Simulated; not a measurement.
# OCH3 on Zr(0001), hcp start, 2x2 cell: work function, bands and core levels, part 5 of 5

Aim: how the adsorbate changes the work function, the valence spectrum and the core levels in OCH3 on Zr(0001), hcp start, 2x2 cell.

DFT, PBE, plane-wave PAW, default files, scalar-relativistic.

So far, work function, upper face (eV): step 2 (the clean face) 4.16; step 3 (relaxation) 2.96; step 4 (bands by layer) 2.96.

## (5) Core holes

XPS shifts tell sites apart. Each chosen atom gets a core hole in a self-consistent pass of its own.

Input file input.yaml:

```yaml
crystal:
  lattice:
    - [6.46, 0.0, 0.0]
    - [3.23, 5.5945241084, 0.0]
    - [0.0, 0.0, 25.705]
  atoms:
    - { symbol: H, position: [0.494078522, 0.334118916, 0.7171287667] }
    - { symbol: H, position: [0.17317096, 0.493289119, 0.7171463939] }
    - { symbol: H, position: [0.334936791, 0.1723698282, 0.7171333794] }
    - { symbol: C_h, position: [0.3340348768, 0.3332698619, 0.7027903793] }
    - { symbol: O_h, position: [0.3339472026, 0.3333325402, 0.646619579] }
    - { symbol: Zr_h, position: [0.0004329948, -2.03076e-05, 0.5837533152] }
    - { symbol: Zr, position: [0.4989306694, 0.0022637544, 0.5954672038] }
    - { symbol: Zr, position: [0.0023968371, 0.4986704354, 0.5954821149] }
    - { symbol: Zr_h, position: [0.4987788363, 0.4991300911, 0.5954619884] }
    - { symbol: Zr, position: [0.8282000537, 0.344029734, 0.4950089501] }
    - { symbol: Zr, position: [0.3335365971, 0.3333451972, 0.4997101238] }
    - { symbol: Zr, position: [0.8282502892, 0.8279781854, 0.4950339394] }
    - { symbol: Zr, position: [0.3443197562, 0.827977232, 0.4949742005] }
    - { symbol: Zr_h, position: [0.0, 0.0, 0.392336121] }
    - { symbol: Zr, position: [0.5, 0.0, 0.392336121] }
    - { symbol: Zr, position: [0.0, 0.5, 0.392336121] }
    - { symbol: Zr, position: [0.5, 0.5, 0.392336121] }
    - { symbol: Zr, position: [0.833333333, 0.333333333, 0.291772029] }
    - { symbol: Zr, position: [0.333333333, 0.333333333, 0.291772029] }
    - { symbol: Zr, position: [0.833333333, 0.833333333, 0.291772029] }
    - { symbol: Zr, position: [0.333333333, 0.833333333, 0.291772029] }
kpoints:
  mp_grid: { grid: [6, 6, 1] }
scf:
  occupations: { method: fermi_dirac, width: 0.05 }
  n_extra_bands: 16
hamiltonian:
  xc: pbe
  pseudopotentials: { kind: paw }
output:
  forces: true
  write_potential: true
  volumetric_format: []
  core_levels:
    shells: { C_h: "1s", O_h: "1s", Zr_h: "3d" }
    counted_from: fermi_level
    add_spin: false
efield:
  axis: 3
  dipole_correction: true
```

On the command line:

```bash
$ dft run input.yaml --threads 8 --pin off --max-ram 20480MiB --backend cpu --events-out ev --progress --plain --runs-dir out
```

Numbers of over 12 decimals in the logs are rounded to 6 here.

Output:

```text
[...]
Crystal: 21 atoms, lattice volume = 928.995 Å³
Basis set: ecut = 420 eV, 18133 PW (Γ), exchange–correlation on 90×90×360 points (8 copies of the dense FFT grid, shifted against one another)
Bands: 119, of which v1, the nominal top of the filled ones, is band 103 counted from 1 (102 counted from 0)
Symmetry: 1 space group operations
[...]
k-points: 20 of 36 (time reversal used)
[...]
SCF iter   1: F=—  HF=-67802.461307 eV  |F-HF|=—  |Δ(HF+E_count)|=         —  Δρ=6.10e-3  dr2=1.19e1  ethr=1.77e-3  p=0.261 e·Å  D=5.09e-2 V/Å  ΔV_dip=-1.31 eV  dr2_dipole=7.20e0  V_vac-E_F(+/−)=2.90/4.21 eV  ⟨swp⟩=8.4  Hψ=10350  notcnv=0
[...]
SCF iter   9: F=-67802.316507 eV  HF=-67802.316507 eV  |F-HF|=1.25e-8  |Δ(HF+E_count)|=   7.43e-8  Δρ=1.17e-6  dr2=3.59e-8  ethr=4.88e-11  p=0.249 e·Å  D=4.84e-2 V/Å  ΔV_dip=-1.24 eV  dr2_dipole=5.99e-9  V_vac-E_F(+/−)=2.96/4.21 eV  ⟨swp⟩=15.2  Hψ=19033  notcnv=0
[...]
SCF 1 converged in 9 iterations: F = -67802.316507 eV  dr2 = 3.59e-8
[...]
── core hole 1/5: 1s of C_h 3 ──
── 1s of C_h 3: 285.820 eV over the cell without the hole, in 16 iterations ──
── core hole 2/5: 1s of O_h 4 ──
── 1s of O_h 4: 531.633 eV over the cell without the hole, in 15 iterations ──
── core hole 3/5: 3d of Zr_h 5 ──
── 3d of Zr_h 5: 177.810 eV over the cell without the hole, in 12 iterations ──
── core hole 4/5: 3d of Zr_h 8 ──
── 3d of Zr_h 8: 178.140 eV over the cell without the hole, in 12 iterations ──
── core hole 5/5: 3d of Zr_h 13 ──
── 3d of Zr_h 13: 177.887 eV over the cell without the hole, in 12 iterations ──
SCF converged after 9 iterations
Free energy (F): -67802.316507 eV
[...]
Internal energy: -67802.089326 eV  (E = F + TS)
E sigma→0 (E₀):  -67802.202916 eV
Entropy (-TS):   -0.227181 eV (-10.818 meV/atom)
Fermi energy:    3.864205 eV
Dipole field:    D = 0.048368 V/Å  (p = 0.248319 e·Å, saw-weighted, corrected)
Work function:   Φ+ = 2.9628 eV   Φ− = 4.2058 eV
[...]
--- Forces (eV/Å), atoms counted from 1 ---
  atom   1  H        0.00580366    -0.00011202    -0.00480897
  atom   2  H       -0.00300816     0.00490683    -0.00397756
  atom   3  H       -0.00489287    -0.00636842    -0.00384463
  atom   4  C_h      0.00165979     0.00189317     0.00471920
  atom   5  O_h     -0.00696038    -0.00037773     0.00062398
  atom   6  Zr_h    -0.00161657     0.00018351    -0.00940090
  atom   7  Zr       0.00269843    -0.00688529     0.00342362
  atom   8  Zr      -0.00382196     0.00273149     0.00490985
  atom   9  Zr_h     0.00857189     0.00399295     0.00157256
  atom  10  Zr      -0.00014129     0.00111222     0.00113733
  atom  11  Zr       0.00015601    -0.00004482     0.00201969
  atom  12  Zr      -0.00067401    -0.00103242     0.00143885
  atom  13  Zr       0.00114910     0.00002342     0.00102027
  atom  14  Zr_h    -0.00091069     0.00001025    -0.76003709
  atom  15  Zr       0.00158590     0.01626866    -0.48300705
  atom  16  Zr       0.01337306    -0.00709471    -0.48042137
  atom  17  Zr      -0.01426172    -0.00920333    -0.48482930
  atom  18  Zr       0.00008665    -0.04172920     0.55271303
  atom  19  Zr       0.00089193    -0.00006979     0.55140179
  atom  20  Zr       0.03628143     0.02093921     0.55317776
  atom  21  Zr      -0.03597109     0.02085695     0.55214672
  max |Σ_I F_I| component: 2.22e-5 eV/Å
--- Band table (eV; the first three rows and the last of 20) ---
  k-point 0: bands = [... 99 lower, 3.9815, 4.1986, 4.3862, 4.4575, 4.5031, 4.5032, 4.6364, 4.6371, ... 12 higher]
  k-point 1: bands = [... 99 lower, 3.9669, 4.1071, 4.1746, 4.2168, 4.3682, 4.3726, 4.4432, 4.5558, ... 12 higher]
  k-point 2: bands = [... 99 lower, 3.7490, 3.8164, 3.9104, 3.9162, 3.9428, 4.0312, 4.1025, 4.1863, ... 12 higher]
  k-point 19: bands = [... 99 lower, 3.5057, 3.5589, 3.5629, 3.6581, 3.7299, 3.8351, 3.9066, 3.9915, ... 12 higher]
--- Core levels from the Fermi level (as output.core_levels.counted_from types it; a hole's nearest image at 6.5 Å) ---
  the holes have no spin, as output.core_levels.add_spin types it
  atom         alike  shell      binding/eV   shift/eV difference/eV images/eV   SCF
  C_h 3            1     1s         285.820     +0.000       285.820         –    16
  O_h 4            1     1s         531.633     +0.000       531.633         –    15
  Zr_h 5           1     3d         177.810     +0.000       177.810         –    12
  Zr_h 8           1     3d         178.140     +0.330       178.140         –    12
  Zr_h 13          1     3d         177.887     +0.077       177.887         –    12
  the dataset of C_h with a 1s hole: scattering error 0.003 eV (0.001 eV in the local channel); free atom: scalar-relativistic, large and small components
  the dataset of O_h with a 1s hole: scattering error 0.001 eV (0.001 eV in the local channel); free atom: scalar-relativistic, large and small components
  the dataset of Zr_h with a 3d hole: scattering error 0.000 eV; free atom: scalar-relativistic, large and small components
  the two lines of Zr_h's 3d: 3d3/2 +1.430 eV and 3d5/2 -0.953 eV off its levels, 2 : 3 in strength
```

It took 2 min on 8 threads of AMD EPYC 9R45, shared host; peak memory 4.9 GiB; 16 min of CPU time.

Each level is the free energy with the hole less that without it. The electron goes to the Fermi level, so the difference is a binding energy from E_F. The hole's nearest image is 6.5 Å away, and the holes carry no spin, so absolute levels are rough.

```
atom     region  shell  level (eV)  shift (eV)  potential at nucleus, shift (V)     j lines (eV)  doubts
  C4  adsorbate     1s      285.82           -                            +0.00                -       -
  O5  adsorbate     1s      531.63           -                            +0.00                -       -
 Zr6    layer 1     3d      177.81       -0.08                            +0.07  179.24 / 176.86       -
 Zr9    layer 1     3d      178.14       +0.25                            +0.36  179.57 / 177.19       -
Zr14    layer 3     3d      177.89       +0.00                            +0.00  179.32 / 176.93       -
```

Levels of p, d and f shells are means over their two j lines, weighted by degeneracy; the splitting comes from the atom's own solve. Shifts count from the last listed atom of each element. A higher potential at the nucleus binds core electrons more tightly, so that column is a rough initial-state shift.

The Zr 3d lines of the listed atoms alone (other atoms of the cell aren't counted), as Gaussians 0.8 eV wide, no depth weighting. The intensity by Zr 3d level; read off at these points:

| Zr 3d level (eV) | intensity (%) |
| --- | --- |
| 175.500 | 0.0176 |
| 175.750 | 0.271 |
| 176.000 | 2.42 |
| 176.250 | 13.0 |
| 176.500 | 41.7 |
| 176.750 | 81.7 |
| 177.000 | 99.9 |
| 177.250 | 77.7 |
| 177.500 | 38.8 |
| 177.750 | 12.4 |
| 178.000 | 2.51 |
| 178.250 | 0.836 |
| 178.500 | 3.82 |
| 178.750 | 15.9 |
| 179.000 | 40.5 |
| 179.250 | 63.4 |
| 179.372 | 66.7 |
| 179.500 | 62.5 |
| 179.750 | 39.5 |
| 180.000 | 16.0 |
| 180.250 | 4.10 |
| 180.500 | 0.650 |
| 180.750 | 0.0627 |
| 181.000 | 0.00357 |

## (6) Outcome

```
work function                                                                 : 2.96 eV (other face 4.21 eV)
change from the clean face                                                    : -1.20 eV
Zr 4d centre of the filled part above −10 eV, from the plotted curve, layer 1 : -1.43 eV
Zr 4d centre of the filled part above −10 eV, from the plotted curve, layer 3 : -1.39 eV
Zr core shifts among the listed atoms, from the last listed one               : -0.08 to +0.25 eV
```

The Fermi level of OCH3 on Zr(0001), hcp start, 2x2 cell lies 2.96 eV (other face 4.21 eV) below the vacuum, a change of -1.20 eV from the clean face. Only the strongest levels a point were stored, too few to count surface states. After relaxation O5 stands 1.39 Å above the top layer, bonded to 3 Zr atoms at 2.27 Å. The bare lower face differs from the lower face of the clean 1×1 slab by 0.02 eV, a measure of the error from mesh and slab. Core shifts: Zr -0.08 to +0.25 eV. Among the sites run, the most bound Zr 3d level is that of Zr9 (layer 1), bonded to 9 Zr and 1 O; the least bound, 0.33 eV shallower, that of Zr6 (layer 1), bonded to 9 Zr. At 21.2 eV the valence spectrum has its highest listed peaks within 10.8 eV at 0.1 eV (Zr 4d), 0.8 eV (Zr 4d) and 1.9 eV (Zr 4d). At 1486.7 eV the valence spectrum has its highest listed peaks within 13 eV at 0.1 eV (Zr 4d), 0.8 eV (Zr 4d) and 1.9 eV (Zr 4d), and the deeper Zr 4p line at 26.8 eV is higher still (without the spin–orbit splitting that a measurement shows). The shell named is the one with most of the intensity, cross sections included, not always the one with most states there. The run has no spin polarisation and ends without a clear gap; with its odd electron count, a magnetic or distorted insulating state may lie lower. The slab's own atoms span 7.8 Å, so bulk bands appear as a few quantum-well levels, and states of the two faces can mix. The program warns of density or levels in the vacuum in some of these runs, so vacuum levels and energy differences can be a little off.

[Logs are printed without paths, hosts, clocks, repeated set-up lines and the standing remarks that a program may print on its own settings, such as how far it seeks lower states.]

[Hosts, paths, dates, database ids (printed as entryN), source tags and the programs' standing remarks are cut or masked in the printed files.]

[Maps of the electrostatic potential energy from the program leave out the sawtooth potential of an applied field or a dipole correction, so their vacuum need not be flat; work functions include it.]
